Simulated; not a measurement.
**Minibands of ZrS2/MgBr2 superlattices**

How do the layer thicknesses change the gap of ZrS2/MgBr2? The crystals are ZrS2 1T layers and MgBr2 1T layers, on a common net of side 3.83 Å (+4.4 % and +0.0 % against typed lattice constants near PBE's). Layer spacings come from each crystal relaxed along the normal on that net, and the joins take the mean spacing. The stacks are then relaxed. The first steps treat the bulk crystals alone. r2SCAN has lattice constants of its own, so the true strain differs.

Program: an electronic-structure code. Level of theory: r2SCAN+D3(BJ) DFT, plane waves, PAW files, in the first sound run; inputs show where later runs differ. Results are calculated unless marked as measured.

### Step 1. Starting point

It takes space group P-3m1 (No. 164, trigonal). Conventional cell: a = 3.830 Å, b = 3.830 Å, c = 5.830 Å, α = 90.00°, β = 90.00°, γ = 120.00°. S has 3 Zr at 2.64 Å nearest. Nearest to Zr lie 6 S at 2.64 Å. Farther neighbours and most contacts between anions are not listed.

### Step 2. Relaxing along the normal, strain 0.0436, crystal ZrS2 1T layers

The crystal is held to the common net and relaxed along the normal.

input.yaml

```yaml
crystal:
  lattice:
    - [3.83, 0.0, 0.0]
    - [-1.915, 3.3168772965, 0.0]
    - [0.0, 0.0, 5.83]
  atoms:
    - { symbol: S, position: [0.3333333333, 0.6666666667, 0.0] }
    - { symbol: Zr, position: [0.0, 0.0, 0.2487135506] }
    - { symbol: S, position: [0.6666666667, 0.3333333333, 0.4974271012] }
kpoints:
  mp_grid: { grid: [8, 8, 4] }
scf:
  occupations: { method: fixed }
  max_iter: 120
hamiltonian:
  xc: r2scan
  dispersion: d3bj
output: {}
relax:
  f_tol: 0.01
  max_steps: 40
  cell: { fix: [a, b, angles] }
```

Started as:

```
$ dft run input.yaml --threads 4 --pin off --max-ram 10240MiB --backend cpu --events-out ev --progress --plain --runs-dir out
```

Numbers of over 12 decimals in the logs are rounded to 6 here.

Output:

```text
Warning: the engine holds no damping parameters fitted to this dispersion correction and functional, so the run takes those fitted to r2scan beside the three-body term, which d3bj leaves out (hamiltonian.dispersion, under Limitations)
Engine: dft, x86_64-unknown-linux-gnu
Pseudopotentials: kind: paw
Pseudopotential: S, paw, valence charge 6, recommended cutoff 500 eV (meta_gga), S.paw
Pseudopotential: Zr, paw, valence charge 12, recommended cutoff 500 eV (meta_gga), Zr.paw
Functional definition: r2SCAN
  parameter k0 = 0.174
  parameter k1 = 0.065
  parameter a1 = 4.9479
  exchange = r2scan_x(k0 = k0, k1 = k1, a1 = a1)
  correlation = r2scan_c
Crystal: 3 atoms, lattice volume = 74.062 Å³
Basis set: ecut = 500 eV, 1863 PW (Γ), exchange–correlation on 120×120×180 points (64 copies of the dense FFT grid, shifted against one another)
Bands: 16, of which v1, the nominal top of the filled ones, is band 12 counted from 1 (11 counted from 0)
Symmetry: 12 space group operations
Space group: P-3m1 (ITA 164), of the structure as read, at distance tolerance 4.2e-5 Å
k-points: 35 of 256
Non-local potential: S, projectors of the file, l = 0: 2, l = 1: 2, l = 2: 2
Non-local potential: Zr, projectors of the file, l = 0: 3, l = 1: 2, l = 2: 2, l = 3: 2
PAW form: soft (Blöchl's): semilocal exchange-correlation on the pseudo side does not see the compensation charge
PAW frozen core: S, regenerated for the run's functional (the file was generated under x = pbe(κ = 0.804, μ = 0.219515), c = pbe(β = 0.066725))
PAW frozen core: Zr, regenerated for the run's functional (the file was generated under x = pbe(κ = 0.804, μ = 0.219515), c = pbe(β = 0.066725))
PAW one-centre angular grid: S, 302 points (default); XC on 160 Gauss nodes
PAW one-centre angular grid: Zr, 590 points (default); XC on 160 Gauss nodes
Initial density: superposition of atomic densities (neutral atoms: chi_scale 0, normalization atom), corrected by the library's trained network
Initial wavefunctions: pseudopotential atomic-orbital guess
Functional: x = r2scan, c = r2scan; τ floored in thin density (d = 2e-4 eV/Å³)
SCF iter   1: F=—  HF=-6012.327203 eV  |F-HF|=—  |Δ(HF+E_count)|=         —  Δρ=7.53e-3  dr2=8.66e-2  dr2_τ=2.94e-2  ethr=1.77e-3  ⟨swp⟩=4.8  Hψ=2757  notcnv=0  defer=40
preconditioner: auto → Resta (q_TF=auto, 2.261 Å⁻¹)  ε∞=5.7  [insulator: Δε(μ)=1.307 eV  Ē_g=7.981 eV  n_scr=22 (ndim 8)  ℏωp=17.3 eV  f_vac=0.017  ε∞_Penn≈5.7]
SCF iter   2: F=—  HF=-6012.335452 eV  |F-HF|=—  |Δ(HF+E_count)|=   8.25e-3  Δρ=3.41e-3  dr2=8.15e-3  dr2_τ=1.66e-3  ethr=3.61e-4  ⟨swp⟩=2.7  Hψ=1210  notcnv=0  defer=69
SCF iter   3: F=—  HF=-6012.335507 eV  |F-HF|=—  |Δ(HF+E_count)|=   5.46e-5  Δρ=1.28e-3  dr2=9.85e-4  dr2_τ=5.10e-5  ethr=3.39e-5  ⟨swp⟩=2.2  Hψ=899  notcnv=0  defer=70
SCF iter   4: F=—  HF=-6012.335634 eV  |F-HF|=—  |Δ(HF+E_count)|=   1.28e-4  Δρ=1.71e-4  dr2=2.67e-5  dr2_τ=2.67e-6  ethr=4.10e-6  ⟨swp⟩=2.7  Hψ=926  notcnv=0  defer=70
SCF iter   5: F=—  HF=-6012.335648 eV  |F-HF|=—  |Δ(HF+E_count)|=   1.33e-5  Δρ=4.23e-5  dr2=2.08e-6  dr2_τ=9.72e-8  ethr=1.11e-7  ⟨swp⟩=2.3  Hψ=897  notcnv=0
SCF iter   6: F=—  HF=-6012.335648 eV  |F-HF|=—  |Δ(HF+E_count)|=   8.34e-7  Δρ=9.81e-6  dr2=1.26e-7  dr2_τ=7.35e-9  ethr=8.67e-9  ⟨swp⟩=2.0  Hψ=800  notcnv=0  defer=1
SCF iter   7: F=-6012.335648 eV  HF=-6012.335648 eV  |F-HF|=1.16e-9  |Δ(HF+E_count)|=   7.30e-9  Δρ=1.59e-6  dr2=1.99e-9  dr2_τ=1.79e-10  ethr=4.17e-10  ⟨swp⟩=4.0  Hψ=1868  notcnv=0
SCF 1 converged in 7 iterations: F = -6012.335648 eV  dr2 = 1.99e-9
  greatest PAW one-centre occupation: 0.988 electrons in one spin orbital (limit 2), on the Zr atom at site 1 (counted from 0), in its partial waves of l = 0
relax step   1: F+E_penalty+E_count = -6012.33564841 eV  Δ(F+E_penalty+E_count) = +0.000e0 eV  max|allowed force component| = 8.434e-1 eV/Å  Δτ_max = 0.0000 Å  P = -7.860 GPa  Ω = 74.062 Å³  fix = [a, b, alpha, beta, gamma]  reactions: a -9.215, b -9.215 GPa  (7 SCF iters, dr2 threshold 1.00e-7 eV, accepted)
Crystal: 3 atoms, lattice volume = 73.087 Å³
Basis set: ecut = 500 eV, 1851 PW (Γ), exchange–correlation on 120×120×180 points (64 copies of the dense FFT grid, shifted against one another)
Initial density: handed on by an earlier stage of this run
Initial wavefunctions: those handed on with the density
iter 1 solved again at ethr=2.50e-4 eV; its pass at ethr=3.10e-3 eV (dr2=6.00e-2 eV) is discarded
SCF iter   1: F=—  HF=-6012.084372 eV  |F-HF|=—  |Δ(HF+E_count)|=         —  Δρ=7.23e-3  dr2=7.48e-2  dr2_τ=2.57e-1  ethr=2.50e-4  ⟨swp⟩=1.2  Hψ=3086  notcnv=0  defer=12
automatic band count: iteration 1 solves 15 bands in place of 16: the levels show a gap, and the empty bands left out lie too high to hold charge; the band table lists the bands solved (type scf.n_extra_bands for more)
eigensolver tolerance schedule calibrated: the retry pair's looser diagonalisation under-reported the residual by θ = 0.20 (0.18/decade); ethr = c·dr2/N_el runs at the constant in force after the calibration composes with the one it found (an armed cap, an earlier calibration), c = 3.0e-2
preconditioner: auto → Resta (q_TF=auto, 2.266 Å⁻¹)  ε∞=6.3  [insulator: Δε(μ)=1.392 eV  Ē_g=7.532 eV  n_scr=22 (ndim 8)  ℏωp=17.4 eV  f_vac=0.049  ε∞_Penn≈6.3]
SCF iter   2: F=—  HF=-6012.243425 eV  |F-HF|=—  |Δ(HF+E_count)|=   1.59e-1  Δρ=3.57e-3  dr2=9.95e-3  dr2_τ=1.26e-3  ethr=9.51e-5  ⟨swp⟩=3.5  Hψ=1272  notcnv=0  defer=24
SCF iter   3: F=—  HF=-6012.243076 eV  |F-HF|=—  |Δ(HF+E_count)|=   3.49e-4  Δρ=1.91e-3  dr2=3.04e-3  dr2_τ=1.16e-4  ethr=1.26e-5  ⟨swp⟩=2.1  Hψ=878  notcnv=0  defer=35
SCF iter   4: F=—  HF=-6012.243344 eV  |F-HF|=—  |Δ(HF+E_count)|=   2.68e-4  Δρ=3.21e-4  dr2=7.36e-5  dr2_τ=3.11e-6  ethr=3.86e-6  ⟨swp⟩=2.5  Hψ=979  notcnv=0  defer=35
SCF iter   5: F=—  HF=-6012.243412 eV  |F-HF|=—  |Δ(HF+E_count)|=   6.78e-5  Δρ=7.36e-5  dr2=3.40e-6  dr2_τ=1.66e-7  ethr=9.35e-8  ⟨swp⟩=2.1  Hψ=907  notcnv=0  defer=32
SCF iter   6: F=-6012.243417 eV  HF=-6012.243417 eV  |F-HF|=9.53e-9  |Δ(HF+E_count)|=   4.95e-6  Δρ=1.48e-5  dr2=2.85e-7  dr2_τ=1.69e-8  ethr=3.81e-10  ⟨swp⟩=5.1  Hψ=2206  notcnv=0
SCF 2 converged in 6 iterations: F = -6012.243417 eV  dr2 = 2.85e-7
  greatest PAW one-centre occupation: 0.988 electrons in one spin orbital (limit 2), on the Zr atom at site 1 (counted from 0), in its partial waves of l = 1
relax step   2: F+E_penalty+E_count = -6012.24341666 eV  Δ(F+E_penalty+E_count) = +9.223e-2 eV  max|allowed force component| = 1.343e0 eV/Å  Δτ_max = 0.1911 Å  P = +2.030 GPa  Ω = 73.087 Å³  energy of the carried Pulay correction = +2.151e-4 eV  fix = [a, b, alpha, beta, gamma]  (6 SCF iters, dr2 threshold 3.00e-7 eV, rejected (line search))
Crystal: 3 atoms, lattice volume = 72.500 Å³
Basis set: ecut = 500 eV, 1839 PW (Γ), exchange–correlation on 120×120×180 points (64 copies of the dense FFT grid, shifted against one another)
iter 1 solved again at ethr=9.96e-5 eV; its pass at ethr=3.10e-3 eV (dr2=2.39e-2 eV) is discarded
SCF iter   1: F=—  HF=-6012.472374 eV  |F-HF|=—  |Δ(HF+E_count)|=         —  Δρ=4.60e-3  dr2=2.21e-2  dr2_τ=1.25e-1  ethr=9.96e-5  ⟨swp⟩=1.4  Hψ=3138  notcnv=0  defer=58
preconditioner: auto → Resta (q_TF=auto, 2.269 Å⁻¹)  ε∞=5.7  [insulator: Δε(μ)=1.344 eV  Ē_g=8.042 eV  n_scr=22 (ndim 8)  ℏωp=17.4 eV  f_vac=0.017  ε∞_Penn≈5.7]
SCF iter   2: F=—  HF=-6012.407652 eV  |F-HF|=—  |Δ(HF+E_count)|=   6.47e-2  Δρ=2.25e-3  dr2=3.09e-3  dr2_τ=3.34e-4  ethr=9.22e-5  ⟨swp⟩=2.1  Hψ=921  notcnv=0  defer=64
SCF iter   3: F=—  HF=-6012.407926 eV  |F-HF|=—  |Δ(HF+E_count)|=   2.74e-4  Δρ=1.06e-3  dr2=8.06e-4  dr2_τ=3.73e-5  ethr=1.29e-5  ⟨swp⟩=2.9  Hψ=889  notcnv=0  defer=70
SCF iter   4: F=—  HF=-6012.408092 eV  |F-HF|=—  |Δ(HF+E_count)|=   1.66e-4  Δρ=1.88e-4  dr2=2.57e-5  dr2_τ=1.14e-6  ethr=3.36e-6  ⟨swp⟩=2.7  Hψ=971  notcnv=0  defer=70
SCF iter   5: F=—  HF=-6012.408110 eV  |F-HF|=—  |Δ(HF+E_count)|=   1.76e-5  Δρ=3.23e-5  dr2=1.14e-6  dr2_τ=4.96e-8  ethr=1.07e-7  ⟨swp⟩=2.0  Hψ=846  notcnv=0  defer=18
SCF iter   6: F=—  HF=-6012.408111 eV  |F-HF|=—  |Δ(HF+E_count)|=   1.07e-6  Δρ=9.67e-6  dr2=1.10e-7  dr2_τ=1.16e-8  ethr=4.75e-9  ⟨swp⟩=2.0  Hψ=789  notcnv=0  defer=8
SCF iter   7: F=—  HF=-6012.408111 eV  |F-HF|=—  |Δ(HF+E_count)|=   4.87e-8  Δρ=2.64e-6  dr2=8.63e-9  dr2_τ=2.19e-10  ethr=4.56e-10  ⟨swp⟩=2.1  Hψ=797  notcnv=0  defer=8
SCF iter   8: F=—  HF=-6012.408111 eV  |F-HF|=—  |Δ(HF+E_count)|=   4.31e-9  Δρ=6.12e-7  dr2=8.23e-10  dr2_τ=2.01e-11  ethr=3.59e-11  ⟨swp⟩=2.1  Hψ=787  notcnv=0  defer=8
SCF iter   9: F=—  HF=-6012.408111 eV  |F-HF|=—  |Δ(HF+E_count)|=  1.49e-10  Δρ=1.39e-7  dr2=3.74e-11  dr2_τ=8.89e-13  ethr=3.43e-12  ⟨swp⟩=2.0  Hψ=766  notcnv=0  defer=8
SCF iter  10: F=-6012.408111 eV  HF=-6012.408111 eV  |F-HF|=9.09e-13  |Δ(HF+E_count)|=  8.19e-12  Δρ=1.81e-8  dr2=2.20e-13  dr2_τ=2.51e-14  ethr=1.00e-12  ⟨swp⟩=6.0  Hψ=2573  notcnv=0
SCF 3 converged in 10 iterations: F = -6012.408111 eV  dr2 = 2.20e-13
relax step   3: F+E_penalty+E_count = -6012.40811091 eV  Δ(F+E_penalty+E_count) = -7.246e-2 eV  max|allowed force component| = 8.265e-3 eV/Å  Δτ_max = 0.0556 Å  P = -4.145 GPa  Ω = 72.500 Å³  energy of the carried Pulay correction = +3.459e-4 eV  fix = [a, b, alpha, beta, gamma]  reactions: a -6.236, b -6.236 GPa  (10 SCF iters, accepted)
[...]
relax step   4: F+E_penalty+E_count = -6012.40812694 eV  Δ(F+E_penalty+E_count) = -1.603e-5 eV  max|allowed force component| = 3.332e-4 eV/Å  Δτ_max = 0.0031 Å  P = -4.136 GPa  Ω = 72.644 Å³  energy of the carried Pulay correction = +3.137e-4 eV  fix = [a, b, alpha, beta, gamma]  reactions: a -6.211, b -6.211 GPa  (7 SCF iters, accepted)
Initial wavefunctions: pseudopotential atomic-orbital guess (no wavefunctions were taken with the density)
iter 1 solved again at ethr=6.84e-8 eV; its pass at ethr=3.10e-3 eV (dr2=1.64e-5 eV) is discarded
SCF iter   1: F=—  HF=-6012.407835 eV  |F-HF|=—  |Δ(HF+E_count)|=         —  Δρ=3.87e-5  dr2=1.06e-7  dr2_τ=1.09e-6  ethr=6.84e-8  ⟨swp⟩=3.1  Hψ=4398  notcnv=0  defer=70
preconditioner: auto → Resta (q_TF=auto, 2.268 Å⁻¹)  ε∞=5.7  [insulator: Δε(μ)=1.355 eV  Ē_g=8.011 eV  n_scr=22 (ndim 8)  ℏωp=17.4 eV  f_vac=0.019  ε∞_Penn≈5.7]
SCF iter   2: F=—  HF=-6012.407834 eV  |F-HF|=—  |Δ(HF+E_count)|=   5.28e-7  Δρ=1.99e-5  dr2=2.81e-8  dr2_τ=5.53e-8  ethr=4.41e-10  ⟨swp⟩=2.0  Hψ=974  notcnv=0  defer=5
SCF iter   3: F=—  HF=-6012.407834 eV  |F-HF|=—  |Δ(HF+E_count)|=   9.03e-8  Δρ=1.48e-6  dr2=1.86e-9  dr2_τ=4.05e-10  ethr=1.17e-10  ⟨swp⟩=2.0  Hψ=974  notcnv=0  defer=5
SCF iter   4: F=—  HF=-6012.407834 eV  |F-HF|=—  |Δ(HF+E_count)|=  5.46e-11  Δρ=5.31e-7  dr2=1.03e-10  dr2_τ=2.40e-11  ethr=7.76e-12  ⟨swp⟩=2.8  Hψ=820  notcnv=0  defer=5
SCF iter   5: F=-6012.407834 eV  HF=-6012.407834 eV  |F-HF|=4.55e-12  |Δ(HF+E_count)|=  8.73e-11  Δρ=8.80e-8  dr2=3.05e-12  dr2_τ=9.42e-13  ethr=1.00e-12  ⟨swp⟩=6.2  Hψ=2617  notcnv=0
SCF 5 converged in 5 iterations: F = -6012.407834 eV  dr2 = 3.05e-12
relax step   5: F+E_penalty+E_count = -6012.40783410 eV  Δ(F+E_penalty+E_count) = +2.928e-4 eV  max|allowed force component| = 3.306e-4 eV/Å  Δτ_max = 0.0000 Å  P = -4.138 GPa  Ω = 72.644 Å³  fix = [a, b, alpha, beta, gamma]  reactions: a -6.212, b -6.212 GPa  stress off target by 9.23e-3 GPa on what of the cell is left free  SCF on the basis re-selected at this cell (its energy is not comparable with the rows above)  (5 SCF iters)
basis re-selected at this cell: Δ(F+E_penalty+E_count) = +2.928e-4 eV, ΔP = -0.002 GPa vs the last step (what re-selecting the basis moved, of the pressure what is left beyond the Pulay correction that the steps carried, after the strain that the cell walked since its last selection, with what the two solves' SCF thresholds leave and, on support functions, any second-order correction that the steps lacked; it is no m [...]
SCF converged after 5 iterations
Free energy (F): -6012.407834 eV
Harris-Foulkes:  -6012.407834 eV  (|F-HF|=4.55e-12)
Internal energy: -6012.407834 eV  (E = F + TS)
E sigma→0 (E₀):  -6012.407834 eV
Fermi energy:    6.338720 eV
--- Per-component energies (eV) ---
  E_band       = -200.159070
  E_kinetic    = 542.506928
  E_local      = -1314.998425  (includes V_loc(G=0)·N_el)
  E_nonlocal   = 133.296630
  E_hartree    = 453.583643
  E_xc         = -339.273263
  E_vxc        = -399.758667  (∫ρ·V_xc dr)
  E_paw        = -4188.818760  (= ΣΔE_a)
  E_vpaw       = -89.538972  (= ΣTr[D̂ρ^β])
  E_aug_tail   = 0.000011  (compensation charges beyond the density's cutoff)
  E_vtau       = 21.166188  (kinetic-family band-sum trace: ∫τ·v_τ [+ j·A + Jᵃ·Aᵃ] dr)
  E_ewald      = -1297.854611
  E_disp       = -0.465713  (pairwise vdW)
  E_core_change = -0.384275  (= ΣΔE_core)
  E_smearing   = -0.000000  (= −TS)
  E_closure    = -0.000000  (closes the sum)
  Σ components = -6012.407834   (vs F -6012.407834, Δ=0.00e0)
--- Forces (eV/Å), atoms counted from 1 ---
  atom   1  S     -0.00000000     0.00000000     0.00033062
  atom   2  Zr    -0.00000000    -0.00000000     0.00000000
  atom   3  S      0.00000000    -0.00000000    -0.00033062
  max |Σ_I F_I| component: 9.25e-18 eV/Å
--- Stress (GPa, compression-positive) ---
       -6.211505       0.000000       0.000000
        0.000000      -6.211505       0.000000
        0.000000       0.000000       0.009233
  P = ⅓ Tr σ = -4.1379 GPa (-41.379 kbar)
--- Relaxed structure (4 steps of the walk, 3 accepted, 1 SCFs on fresh bases) ---
  F+E_penalty+E_count = -6012.40783410 eV   max|allowed force component| = 3.306e-4 eV/Å   (the final SCF, on the basis selected at the relaxed cell)
  cell:  # Å, volume = 72.6442 Å³
    - [3.830000, 0, 0]
    - [-1.915000, 3.316877, 0]
    - [0, 0, 5.718373]
  atoms:
    - { symbol: S, position: [0.333333, 0.666667, 0.010078] }
    - { symbol: Zr, position: [0, 0, 0.248714] }
    - { symbol: S, position: [0.666667, 0.333333, 0.487349] }
```

It took 18 s on 4 threads of AMD EPYC 7R43, shared host; peak memory 0.64 GiB.

Relaxation path:

```csv
step,energy less that of the first step (eV),largest force component (eV/Å),pressure (GPa),volume (Å³)
1,0.0000,0.8434,-7.86,74.06
2,0.0922,1.3435,2.03,73.09
3,-0.0725,0.0083,-4.14,72.50
4,-0.0725,0.0003,-4.14,72.64
5*,-0.0722,0.0003,-4.14,72.64
```

Relaxation steps marked * repeat the geometry before them on a plane-wave basis chosen anew for their cell, so energy and pressure can jump there. Relaxation step 2 was tried and not accepted.

The run keeps the 12 symmetry operations that it works with, so distortions that break them were not tested.

```csv
"conventional cell, symmetrised",before,after,change
a (Å),3.830,3.830,+0.0 %
b (Å),3.830,3.830,+0.0 %
c (Å),5.830,5.718,-1.9 %
volume (Å³/atom),24.69,24.21,-1.9 %
```

The atoms that moved most (Å, as changes of fractional coordinates times the final cell):

```csv
atom,dx,dy,dz,length
S3,0.000,0.000,-0.058,0.058
S1,0.000,0.000,0.058,0.058
```

Final coordinates:

```xyz
3
Lattice="3.8300 0.0000 0.0000 -1.9150 3.3169 0.0000 0.0000 0.0000 5.7184" Properties=species:S:1:pos:R:3 pbc="T T T"
S     0.0000    2.2113    0.0576
Zr    0.0000    0.0000    1.4222
S     1.9150    1.1056    2.7868
```

This step gave:

```
free energy  : -6012.4078 eV
Fermi energy : 6.339 eV
pressure     : -4.138 GPa
```

The relaxation ends with a largest force component of 3.3e-4 eV/Å.

### Step 3. The bulk crystal and its band edges, strain 0.0436, crystal ZrS2 1T layers

This step: r2SCAN DFT, plane waves, PAW files.

The band edges of this cell are searched, off the mesh as well.

input.yaml

```yaml
crystal:
  lattice:
    - [3.83, 0.0, 0.0]
    - [-1.915, 3.3168772965, 0.0]
    - [0.0, 0.0, 5.7183728588]
  atoms:
    - { symbol: S, position: [0.3333333333, 0.6666666667, 0.0100776701] }
    - { symbol: Zr, position: [0.0, 0.0, 0.2487135506] }
    - { symbol: S, position: [0.6666666667, 0.3333333333, 0.4873494311] }
kpoints:
  mp_grid: { grid: [8, 8, 4] }
  band_path: { path: [VBM, CBM], npoints: 24 }
scf:
  occupations: { method: fixed }
  max_iter: 120
hamiltonian:
  xc: r2scan
output:
  eigenvalues: true
checkpoint:
  write: ZrS2.run
  compress: false
  write_wavefunctions: false
```

Output:

```text
[...]
Crystal: 3 atoms, lattice volume = 72.644 Å³
Basis set: ecut = 500 eV, 1839 PW (Γ), exchange–correlation on 120×120×180 points (64 copies of the dense FFT grid, shifted against one another)
Bands: 16, of which v1, the nominal top of the filled ones, is band 12 counted from 1 (11 counted from 0)
Symmetry: 12 space group operations
[...]
k-points: 35 of 256
[...]
SCF iter   1: F=—  HF=-6011.926712 eV  |F-HF|=—  |Δ(HF+E_count)|=         —  Δρ=7.41e-3  dr2=7.54e-2  dr2_τ=3.17e-2  ethr=1.77e-3  ⟨swp⟩=5.0  Hψ=2777  notcnv=0  defer=61
[...]
SCF iter   6: F=-6011.942121 eV  HF=-6011.942121 eV  |F-HF|=3.50e-9  |Δ(HF+E_count)|=   7.20e-7  Δρ=6.39e-6  dr2=4.52e-8  dr2_τ=3.41e-9  ethr=4.17e-10  ⟨swp⟩=5.2  Hψ=2100  notcnv=0
SCF 1 converged in 6 iterations: F = -6011.942121 eV  dr2 = 4.52e-8
[...]
NSCF: frozen V_eff on 34 k-points
[...]
SCF converged after 6 iterations
Free energy (F): -6011.942121 eV
[...]
Internal energy: -6011.942121 eV  (E = F + TS)
E sigma→0 (E₀):  -6011.942121 eV
Fermi energy:    6.338812 eV
[...]
--- Band table (eV; the first three rows and the last of 35) ---
  k-point 0: bands = [... 8 lower, 2.9668, 5.8160, 5.8160, 6.3388, 7.8592, 7.8592, 9.0525, 11.3438]
  k-point 1: bands = [... 8 lower, 2.9894, 5.5580, 5.7402, 5.7402, 7.8367, 7.8367, 9.1446, 11.5436]
  k-point 2: bands = [... 8 lower, 3.1273, 4.5998, 5.6662, 5.6662, 7.8132, 7.8132, 9.1844, 11.7624]
  k-point 34: bands = [... 8 lower, 3.3703, 3.9977, 4.5098, 4.8081, 8.3477, 9.1984, 9.3363, 11.3228]
```

It took 7.8 s on 4 threads; peak memory 0.55 GiB; 28 s of CPU time.

This step gave:

| Quantity | Value |
| --- | --- |
| free energy | -6011.9421 eV |
| gap on the k-mesh | 1.355 eV |
| gap on path | 1.355 eV, by band count; negative where bands overlap |
| edge places on path | 0, 1.095 1/A along the path |

Electronic bands along the path, in eV, zero at the Fermi level (highest filled level under fixed occupations); v1 is the highest filled band, c1 the lowest empty one:

```csv
point,v4,v3,v2,v1,c1,c2,c3,c4
VBM,-3.37,-0.52,-0.52,0.00,1.52,1.52,2.71,5.00
halfway,-2.99,-2.38,-1.51,-0.78,1.55,2.58,3.06,4.64
CBM,-2.98,-2.14,-1.48,-0.82,1.35,2.92,3.03,5.13
```

The electronic bands as a text plot (rows in eV, shown from -4.6 to 4.5 only; labels by their first letter):

```
    4.3 |                  ++
    3.9 |
    3.5 |
    3.1 |                    ++++++++++++++++++++++++++++++++++++
    2.8 |++++++++++++++++++++       +++++++++++++++++++++++++++++
    2.4 |                    +++++++
    2.0 |           +++++++++
    1.6 |+++++++++++++++++++++++++++++++++++++++++
    1.3 |                                         +++++++++++++++
    0.9 |
    0.5 |
    0.1 |********
   -0.3 |        ************
   -0.6 |***********         *********
   -1.0 |        ************         **********    *************
   -1.4 |             *****  ************       *****************
   -1.8 |                  **            ***********
   -2.1 |                    *******     ************************
   -2.5 |                           *****
   -2.9 |                      **********************************
   -3.3 |********************************************************
   -3.7 |                    **************
   -4.0 |           *********              *********
   -4.4 |***********                                *************
         V                                                      C
```

The searched edges give 1.35 eV, as on the mesh.

(Continued in part 2 of 4.)

[Logs are printed without paths, hosts, clocks, repeated set-up lines and the standing remarks that a program may print on its own settings, such as how far it seeks lower states.]

[Hosts, paths, dates, database ids (printed as entryN), source tags and the programs' standing remarks are cut or masked in the printed files.]
